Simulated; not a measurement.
# Calculated records

### Phosphorene, 2 layers, S on P sites (48 atoms): cost and accuracy of settings

The cell holds 48 atoms: 41 P and 7 S. Its edges and angles: a = 10.141 Å, b = 8.927 Å, c = 19.584 Å, α = 90.0°, β = 90.0°, γ = 90.0°. It derives from P (phosphorene) and S. 2 layers of phosphorene (a = 3.314 A), 3 x 2 cells, biaxial strain +2 %, every second layer slid by 0.500 of a1; facing atoms 3.32 A apart; 12 A of vacuum; 7 of 48 P replaced by S at random; displaced by a Gaussian of 0.04 A. Regions: layer 1, 24 atoms (20 P and 4 S); layer 2, 24 atoms (21 P and 3 S). Vacuum lies along c.

```yaml
method: Kohn-Sham DFT, PBE+D3(BJ), PAW (set soft_2), plane waves (and 1 further level or step)
program: unnamed code
settings_of_one_run: cutoff 420 eV, 1×2×1 k-mesh, Gaussian occupations, smearing width 0.05 eV
cost: 7 runs, 8.8 min in all on 4 threads of AMD EPYC 7R43, shared host (the runs of this entry)
notes: The program’s warnings: xc potential rough in thin density. In the reference run: 3 levels are partly filled, by over 2 % (on the run’s k-points): no clear gap opens at this level. Levels of broken or missing bonds inside a gap of the host would look the same. The geometry was built by rule, was displaced at random and isn’t relaxed at this level: its force components are 0.62 eV/Å r.m.s. Beside vacuum, support functions can miss their usual error bounds without a warning. The electron count is odd and the run has no spin polarisation.
free_energy_per_atom: -777.0829 eV/atom
r_m_s_force_component: 0.623 eV/Å
potential_in_mid_vacuum_over_the_fermi_level: 4.28 eV
wall_time_of_the_7_dft_runs: 8.8 min
```

Tightening the reference moves its forces by 0.057 % with cutting off the images along the normal, within the tolerance. No finished run tests a higher cutoff or a denser k-mesh on its own, so convergence there is open, and in a cell without a clear gap sampling can be the largest error. Of the other numerical variants, support functions low (0.047 %) stays within 1 % of the reference; cutoff 300 eV (1.1 %) and scf.occupations.method = "cold" and scf.occupations.width = 0.2 (11 %) lie over 1 %. At 48 atoms the run with support functions low takes roughly 4.6 times the time of plane waves (whose run also made extra analyses, so the like-for-like ratio is larger), in 12 SCF cycles against 10.

[Logs are printed without paths, hosts, clocks, repeated set-up lines and the standing remarks that a program may print on its own settings, such as how far it seeks lower states.]

[Hosts, paths, dates, database ids (printed as entryN), source tags and the programs' standing remarks are cut or masked in the printed files.]
